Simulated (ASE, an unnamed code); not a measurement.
**Localised basis functions on hcp Mg, size series (150 atoms)**

Wanted: errors and times of a linear-scaling basis for hcp Mg, size series (150 atoms). A setting counts as converged where the r.m.s. difference of forces stays under 1 % of the r.m.s. force.

Calculated with the unnamed code; Kohn-Sham DFT, PBEsol, PAW (set soft_2), plane waves.

### Step 1. The structure

The cell holds 150 atoms: 150 Mg. Its edges and angles: a = 16.045 Å, b = 16.045 Å, c = 15.633 Å, α = 90.0°, β = 90.0°, γ = 120.0°. It derives from Mg (hcp), repeated 5×5×3. Hcp Mg (a = 3.209 Å, c = 5.211 Å), 5 x 5 x 3 conventional cells; every coordinate displaced by a Gaussian of 0.05 Å.

Limits known from the start: The Brillouin zone is sampled at Γ only, in a cell whose shortest periodic width is 14 Å.

### Step 2. Plane-wave single point

This run is the reference for what follows, at a cutoff of 420 eV.

input.yaml reads:

```yaml
crystal:
  lattice:
    - [16.045, 0.0, 0.0]
    - [-8.0225, 13.89538, 0.0]
    - [0.0, 0.0, 15.633]
  atoms:
    - { symbol: Mg, position: [0.99623, 0.99762, 0.00514] }
    - { symbol: Mg, position: [0.06158, 0.12832, 0.16483] }
    - { symbol: Mg, position: [0.99871, 0.99832, 0.33709] }
    - { symbol: Mg, position: [0.06832, 0.13015, 0.50414] }
    - { symbol: Mg, position: [0.99438, 0.00016, 0.67033] }
    - { symbol: Mg, position: [0.06868, 0.13601, 0.83019] }
    - { symbol: Mg, position: [0.00238, 0.20032, 0.99369] }
    - { symbol: Mg, position: [0.06793, 0.33006, 0.15969] }
    - { symbol: Mg, position: [0.99846, 0.19707, 0.32687] }
    - { symbol: Mg, position: [0.05835, 0.32681, 0.50104] }
    - { symbol: Mg, position: [0.00096, 0.20087, 0.66719] }
    - { symbol: Mg, position: [0.06465, 0.3288, 0.8369] }
    - { symbol: Mg, position: [0.00189, 0.39739, 0.00538] }
    - { symbol: Mg, position: [0.06428, 0.52747, 0.1682] }
    - { symbol: Mg, position: [0.99811, 0.39858, 0.3373] }
    - { symbol: Mg, position: [0.06958, 0.53202, 0.50104] }
    - { symbol: Mg, position: [0.99789, 0.39753, 0.66468] }
    - { symbol: Mg, position: [0.06378, 0.5362, 0.83003] }
    - { symbol: Mg, position: [0.00438, 0.6021, 0.99841] }
    - { symbol: Mg, position: [0.06913, 0.73619, 0.17258] }
    - { symbol: Mg, position: [0.99913, 0.59967, 0.33345] }
    - { symbol: Mg, position: [0.06621, 0.73135, 0.50143] }
    - { symbol: Mg, position: [0.9942, 0.5929, 0.666] }
    - { symbol: Mg, position: [0.06459, 0.73493, 0.82769] }
    - { symbol: Mg, position: [0.0034, 0.8023, 0.99951] }
    - { symbol: Mg, position: [0.06866, 0.93703, 0.16955] }
    - { symbol: Mg, position: [0.9996, 0.8025, 0.33034] }
    - { symbol: Mg, position: [0.0633, 0.92791, 0.50157] }
    - { symbol: Mg, position: [0.99479, 0.79714, 0.6673] }
    - { symbol: Mg, position: [0.0699, 0.93296, 0.83599] }
    - { symbol: Mg, position: [0.2014, 0.00091, 0.99521] }
    - { symbol: Mg, position: [0.26783, 0.13289, 0.16481] }
    [... 112 atom lines left out ...]
    - { symbol: Mg, position: [0.80187, 0.79764, 0.99669] }
    - { symbol: Mg, position: [0.86582, 0.93244, 0.16557] }
    - { symbol: Mg, position: [0.79734, 0.7986, 0.33121] }
    - { symbol: Mg, position: [0.86468, 0.93239, 0.49424] }
    - { symbol: Mg, position: [0.79672, 0.79589, 0.66741] }
    - { symbol: Mg, position: [0.86765, 0.9316, 0.82767] }
kpoints:
  mp_grid: { grid: [1, 1, 1] }
hamiltonian:
  xc: pbesol
scf:
  occupations: { method: cold, width: 0.15 }
output:
  forces: true
  stress: true
  populations: true
  dos:
    method: { smearing: { sigma: 0.1 } }
    de: 0.1
    projected: { site_lists: { Mg: [Mg] } }
  eigenvalues: true
  write_density: true
  write_potential: true
  volumetric_format: npy
```

Run with:

```
$ dft run input.yaml --threads 8 --pin off --max-ram 15872MiB --backend cpu --events-out ev --progress --plain --runs-dir out
```

Numbers of over 12 decimals in the logs are rounded to 6 here.

Log:

```text
Engine: dft, aarch64-unknown-linux-gnu
Pseudopotentials: kind: paw
Pseudopotential: Mg, paw, valence charge 10, recommended cutoff 420 eV (normal), Mg.paw
[... 3 lines on functional and potentials left out ...]
Crystal: 150 atoms, lattice volume = 3485.399 Å³
Basis set: ecut = 420 eV, 68201 PW (Γ), exchange–correlation on 216×216×216 points (8 copies of the dense FFT grid, shifted against one another)
Bands: 900, of which v1, the nominal top of the filled ones, is band 750 counted from 1 (749 counted from 0)
Symmetry: 1 space group operations
Space group: P1 (ITA 1), of the structure as read, at distance tolerance 1.5e-4 Å
k-points: 1
[... 4 lines on functional and potentials left out ...]
Initial density: superposition of atomic densities (neutral atoms: chi_scale 0, normalization atom), corrected by the library's trained network
Initial wavefunctions: pseudopotential atomic-orbital guess
Functional: x = pbesol(κ = 0.804, μ = 0.123457), c = pbesol(β = 0.046)
SCF iter   1: F=—  HF=-286810.744746 eV  |F-HF|=—  |Δ(HF+E_count)|=         —  Δρ=2.56e-3  dr2=2.32e-1  ethr=1.77e-3  ⟨swp⟩=11.0  Hψ=3879  notcnv=0
preconditioner: auto → Resta (q_TF=auto, 2.371 Å⁻¹)  ε∞=6.1  [insulator: Δε(μ)=0.568 eV  Ē_g=4.840 eV  σ=0.150 eV  W_gap=0.69  n_scr=766 (ndim 8)  ℏωp=10.9 eV  f_vac=0.000  D(μ)=49.37/eV (n_scr^D=228)  ε∞_Penn≈6.1]
SCF iter   2: F=—  HF=-286810.683111 eV  |F-HF|=—  |Δ(HF+E_count)|=   6.16e-2  S|Δr|=    0.00e0  Δρ=1.30e-3  dr2=8.10e-2  ethr=1.55e-5  ⟨swp⟩=3.0  Hψ=1800  notcnv=0
SCF iter   3: F=—  HF=-286810.672913 eV  |F-HF|=—  |Δ(HF+E_count)|=   1.02e-2  S|Δr|=    0.00e0  Δρ=5.08e-4  dr2=1.16e-1  ethr=5.40e-6  ⟨swp⟩=2.0  Hψ=877  notcnv=0
SCF iter   4: F=—  HF=-286810.668534 eV  |F-HF|=—  |Δ(HF+E_count)|=   4.38e-3  S|Δr|=    0.00e0  Δρ=2.98e-4  dr2=3.61e-2  ethr=5.40e-6  ⟨swp⟩=2.0  Hψ=861  notcnv=0
SCF iter   5: F=—  HF=-286810.666623 eV  |F-HF|=—  |Δ(HF+E_count)|=   1.91e-3  S|Δr|=    0.00e0  Δρ=1.04e-4  dr2=3.55e-3  ethr=2.41e-6  ⟨swp⟩=2.0  Hψ=848  notcnv=0
SCF iter   6: F=—  HF=-286810.666360 eV  |F-HF|=—  |Δ(HF+E_count)|=   2.63e-4  S|Δr|=    0.00e0  Δρ=2.41e-5  dr2=3.29e-4  ethr=2.37e-7  ⟨swp⟩=2.0  Hψ=861  notcnv=0
SCF iter   7: F=—  HF=-286810.666355 eV  |F-HF|=—  |Δ(HF+E_count)|=   5.57e-6  S|Δr|=    0.00e0  Δρ=1.09e-5  dr2=3.27e-5  ethr=2.20e-8  ⟨swp⟩=2.0  Hψ=861  notcnv=0
SCF iter   8: F=—  HF=-286810.667854 eV  |F-HF|=—  |Δ(HF+E_count)|=   1.50e-3  S|Δr|=    0.00e0  Δρ=5.37e-6  dr2=1.17e-5  ethr=2.18e-9  ⟨swp⟩=2.0  Hψ=905  notcnv=0
SCF iter   9: F=—  HF=-286810.667853 eV  |F-HF|=—  |Δ(HF+E_count)|=   5.33e-7  S|Δr|=    0.00e0  Δρ=1.98e-6  dr2=3.40e-7  ethr=7.77e-10  ⟨swp⟩=2.0  Hψ=866  notcnv=0
SCF iter  10: F=-286810.667853 eV  HF=-286810.667853 eV  |F-HF|=1.38e-8  |Δ(HF+E_count)|=   9.26e-9  S|Δr|=    0.00e0  Δρ=6.10e-7  dr2=2.79e-8  ethr=6.67e-12  ⟨swp⟩=12.0  Hψ=5399  notcnv=0
SCF 1 converged in 10 iterations: F = -286810.667853 eV  dr2 = 2.79e-8
  greatest PAW one-centre occupation: 1.000 electrons in one spin orbital (limit 2), on the Mg atom at site 93 (counted from 0), in its partial waves of l = 0
SCF converged after 10 iterations
Stability not checked: this state was not tested for a lower state beside it, because cold or Methfessel-Paxton smearing, or corrected tetrahedra, fill the levels in a way that the test cannot read (fill_not_monotonic; see scf.lower_state_search)
Free energy (F): -286810.667853 eV
Harris-Foulkes:  -286810.667853 eV  (|F-HF|=1.38e-8)
Internal energy: -286810.619055 eV  (E = F + TS)
E sigma→0 (E₀):  -286810.651587 eV
Entropy (-TS):   -0.048798 eV (-0.325 meV/atom)
Fermi energy:    5.429192 eV
Step filling:    the computed levels leave a gap of 0.0178 eV = 0.1 smearing widths at the electron count; against every level under it full and every level over it empty, smearing changes F+E_penalty+E_count by -23.389 meV and its σ→0 estimate by -7.123 meV
--- Per-component energies (eV) ---
  E_band       = -53597.406432
  E_kinetic    = 11212.424323
  E_local      = -244056.823906  (includes V_loc(G=0)·N_el)
  E_nonlocal   = 14461.079040
  E_hartree    = 87148.636687
  E_xc         = -4208.682062
  E_vxc        = -5456.209281  (∫ρ·V_xc dr)
  E_paw        = -42201.770091  (= ΣΔE_a)
  E_vpaw       = -4055.126092  (= ΣTr[D̂ρ^β])
  E_aug_tail   = -0.000370  (compensation charges beyond the density's cutoff)
  E_ewald      = -109174.312016
  E_core_change = 8.829340  (= ΣΔE_core)
  E_smearing   = -0.048798  (= −TS)
  E_closure    = -0.000000  (closes the sum)
  Σ components = -286810.667853   (vs F -286810.667853, Δ=0.00e0)
--- Forces (eV/Å), atoms counted from 1 ---
  atom   1  Mg     0.13205563     0.05474528    -0.28891555
  atom   2  Mg     0.08963149     0.13051467    -0.01035543
  atom   3  Mg     0.00728159     0.04744245    -0.10105078
  atom   4  Mg    -0.17807073     0.02679723    -0.19756087
  atom   5  Mg     0.31234760    -0.07147840    -0.18769019
  atom   6  Mg     0.07641517    -0.16065192     0.10993226
  atom   7  Mg    -0.05912998    -0.20776708     0.27657755
  atom   8  Mg    -0.07872202    -0.00061066     0.33829846
  atom   9  Mg     0.05238193     0.07412537     0.27708228
  atom  10  Mg     0.29149593     0.07151636    -0.09280077
  atom  11  Mg     0.01726015    -0.08602597    -0.02777415
  atom  12  Mg    -0.10697153     0.28800421    -0.25664240
  atom  13  Mg    -0.19369799     0.06848270    -0.26994316
  atom  14  Mg    -0.08384300     0.19039370     0.00652057
[...]
atom 149  Mg    -0.06911924     0.06157924    -0.04953635
  atom 150  Mg    -0.01041454    -0.07735134     0.29056123
  max |Σ_I F_I| component: 2.36e-6 eV/Å
--- Stress (GPa, compression-positive) ---
       -1.094944      -0.037082       0.016139
       -0.037082      -1.135176      -0.010175
        0.016139      -0.010175      -0.454138
  P = ⅓ Tr σ = -0.8948 GPa (-8.948 kbar)
--- Band table (eV) ---
  k-point 0: bands = ["-70.1922", "-70.1911", "-70.1867", "-70.1804", [... 884 levels ...], "8.8601", "8.8683", "8.8730", "8.8787", "8.8801", "8.8877", "8.8935", "8.8996", "8.9124", "9.0322", "9.0412", "9.0640"]
--- Löwdin populations: 150 sites ---
  site symbol       q [e]
     0     Mg      9.4693
     1     Mg      9.4719
     2     Mg      9.4743
[...]
149     Mg      9.4753
  spilling = 0.052676 (of n_electrons = 1500.000000)
```

Wall time 86 s (8 threads of Arm Neoverse V1, shared host); peak memory 6.4 GiB.

In the SCF lines HF is the Harris–Foulkes energy and dr2 the Hartree energy of the density residual, in eV; the loop may stop once dr2 is under the threshold and the program's other checks hold. Hψ counts applications of the Hamiltonian.

Read from the output:

```yaml
free_energy: -286810.6679 eV
free_energy_per_atom: -1912.0711 eV/atom
scf_cycles: 10
pressure: -0.8948 GPa
r_m_s_force_component: 0.1488 eV/Å
longest_force: 0.4871 eV/Å
fermi_energy: 5.429 eV
levels_partly_filled_by_over_2_per_cent: 6
spilling_of_the_projection: 0.05268
```

Length of the force by element:

```
element  coordination  atoms  mean length of the force (eV/Å)  spread   least   most
     Mg           all    150                            0.239  0.0969  0.0378  0.487
```

States in the cell by windows of 0.5 eV, zero at the Fermi level; the larger projections on atomic orbitals stand beside the total:

```
from (eV)  to (eV)  total  Mg s
      -10       -7    0.0   0.0
       -7     -6.5    2.0   2.0
     -6.5       -6   13.1  13.1
       -6     -5.5    8.5   8.5
     -5.5       -5   18.4  18.3
       -5     -4.5    7.4   7.2
     -4.5       -4   12.3  11.9
       -4     -3.5   54.8  52.1
     -3.5       -3   24.8  22.2
       -3     -2.5    0.7   0.6
     -2.5       -2   23.0  18.6
       -2     -1.5   20.8  12.4
     -1.5       -1   49.3  26.6
       -1     -0.5   45.3  16.9
     -0.5        0   20.8  10.8
        0      0.5    7.1   0.7
      0.5        1   86.0  26.5
        1      1.5   15.5   1.2
      1.5        2   14.3   4.5
        2      2.5   33.6   5.9
      2.5        3   36.3   5.5
```

The stored curve holds about 301 of the 1500 electrons; the rest, give or take the few that broadening carries across the Fermi level, lie in deeper levels below its range.

The levels nearest the highest filled one (over half full), pooled over k-points and spins:

```
level less the highest filled one (eV)  occupation
                               -0.0463        1.80
                               -0.0429        1.78
                               -0.0369        1.73
                               -0.0299        1.67
                               -0.0178        1.56
                                     0        1.39
                                 0.559           0
                                 0.568           0
                                 0.607           0
                                 0.608           0
                                 0.620           0
                                 0.641           0
```

Valence density in the ab plane at fractional z = 0.001, with atoms of Mg within 0.2 Å of it. It is the smooth field of the valence electrons, not physical close to the nuclei.

Values in e/Å³, 13 rows by 16 columns, each cell a mean:
```
 2  0  1  3  0  1  3  0  0  4  0  0  4  1  0  3
 0  0  0  0  0  0  0  0  0  0  0  0  0  0  0  0
 8  0  1 10  0  0 10  1  0  8  2  0  6  4  0  3
 0  0  0  0  0  0  0  0  0  0  0  0  0  0  0  0
 4  0  0  2  0  0  5  1  0  2  1  0  2  2  0  0
 5  0  2  7  0  0  6  0  0  8  1  0  5  2  0  3
 0  0  0  0  0  0  0  0  0  0  0  0  0  0  0  0
 7  0  1  8  0  1 10  0  0  7  3  0  6  4  0  3
 1  0  1  2  0  0  1  0  0  1  0  0  2  0  0  1
 1  0  0  1  0  0  1  0  0  1  1  0  0  0  0  0
 6  0  2  9  0  1  9  0  0  8  2  0  8  4  0  3
 0  0  0  0  0  0  0  0  0  0  0  0  0  0  0  0
 5  0  1  7  0  0  7  0  0  5  1  0  4  4  0  2
```
Columns run along a (16.0 Å), rows up along b (16.0 Å). Atoms in or near the plane, at fractional coordinates: Mg at (0.00, 0.00), Mg at (0.00, 0.20), Mg at (0.00, 0.40), Mg at (0.00, 0.60), Mg at (0.00, 0.80), Mg at (0.20, 0.00), Mg at (0.20, 0.20), Mg at (0.20, 0.39), Mg at (0.20, 0.60), Mg at (0.21, 0.80), Mg at (0.40, 0.00), Mg at (0.40, 0.20), Mg at (0.40, 0.40), Mg at (0.40, 0.61) and more.

Electrostatic potential energy in the ab plane at fractional z = 0.001, with atoms of Mg within 0.2 Å of it. With pseudopotentials it is smooth inside the atoms' cores, unlike the true potential.

Ten even steps from '0' (-72 eV) to '9' (7 eV), each cell a mean:
```
37999985247999973258999962258999862268999841
99999998899999998999999988999999988999999988
99999999999999999999999999999999999999999999
65799999865799999877899999867899998767899998
02799997202799986104899985105899973016999972
58999986458999974358999974368999863479999864
99999999999999998999999999999999999999999999
99999999999999999999999999999999999999999999
44789999756899998524899998556899997546899997
02799984004899983016899972016999972027999961
68999985468999987789999975589999975689999875
99999999999999999999999999999999999999999999
99999999999999999998999999988999999999999999
44799998645899997425899997424899997436899997
04899984005899972027999983026999961037999861
79999986579999987789999987789999876789999876
99999999999999999999999999999999999999999999
88899999988899999988999999988999999989999999
22699997314799997314899997314899986336999985
25899983126999973137999973137999861048999861
89999987889999987899999988899999877799999988
99999999999999999999999999999999999999999999
87899999877899999877899999878999999878999999
03799997203799985105899985115899984116999973
```
Columns run along a (16.0 Å; values clipped at the 3rd and 97th percentile), rows up along b (16.0 Å). Atoms in or near the plane, at fractional coordinates: Mg at (0.00, 0.00), Mg at (0.00, 0.20), Mg at (0.00, 0.40), Mg at (0.00, 0.60), Mg at (0.00, 0.80), Mg at (0.20, 0.00), Mg at (0.20, 0.20), Mg at (0.20, 0.39), Mg at (0.20, 0.60), Mg at (0.21, 0.80), Mg at (0.40, 0.00), Mg at (0.40, 0.20), Mg at (0.40, 0.40), Mg at (0.40, 0.61) and more.

### Step 3. Local order

These statistics describe the geometry on which the runs were made.

Density 1.74 g/cm³, 23.24 Å³ an atom.

Pair distribution function in bins of 0.1 Å:

```
r (Å)  total
 2.95   0.00
 3.05   1.58
 3.15   9.01
 3.25   9.33
 3.35   1.71
 3.45   0.02
 3.55   0.00
 3.65   0.00
 3.75   0.00
 3.85   0.00
 3.95   0.00
 4.05   0.00
 4.15   0.00
 4.25   0.00
 4.35   0.14
 4.45   1.72
 4.55   2.71
 4.65   0.81
 4.75   0.02
 4.85   0.00
 4.95   0.01
 5.05   0.06
 5.15   0.56
 5.25   0.63
 5.35   0.26
 5.45   2.17
 5.55   5.83
 5.65   2.55
 5.75   0.09
 5.85   0.00
 5.95   0.29
 6.05   2.02
 6.15   2.85
 6.25   0.86
 6.35   0.95
 6.45   1.35
 6.55   0.29
 6.65   0.00
 6.75   0.00
 6.85   0.00
 6.95   0.02
 7.05   0.68
 7.15   2.22
 7.25   1.30
```

Bonds by pair of elements; cutoffs follow the first minimum of g(r), held within bounds set by covalent radii, and pairs that aren't listed don't count as bonded:

```
pair A-B  cutoff (Å)  bonds  mean length (Å)  spread (Å)  shortest (Å)  B about A  A about B
   Mg-Mg        3.73    900             3.21       0.069          3.00         12         12
```

How many atoms have how many bonded neighbours:

```
element  mean   12
     Mg    12  150
```

The first peak of g(r) lies near 3.20 Å. Counting bonds as in the table, all Mg atoms have 12 bonded neighbours.

[end of part 1 of 2]

[Logs are printed without paths, hosts, clocks, repeated set-up lines and the standing remarks that a program may print on its own settings, such as how far it seeks lower states.]

[Hosts, paths, dates, database ids (printed as entryN), source tags and the programs' standing remarks are cut or masked in the printed files.]
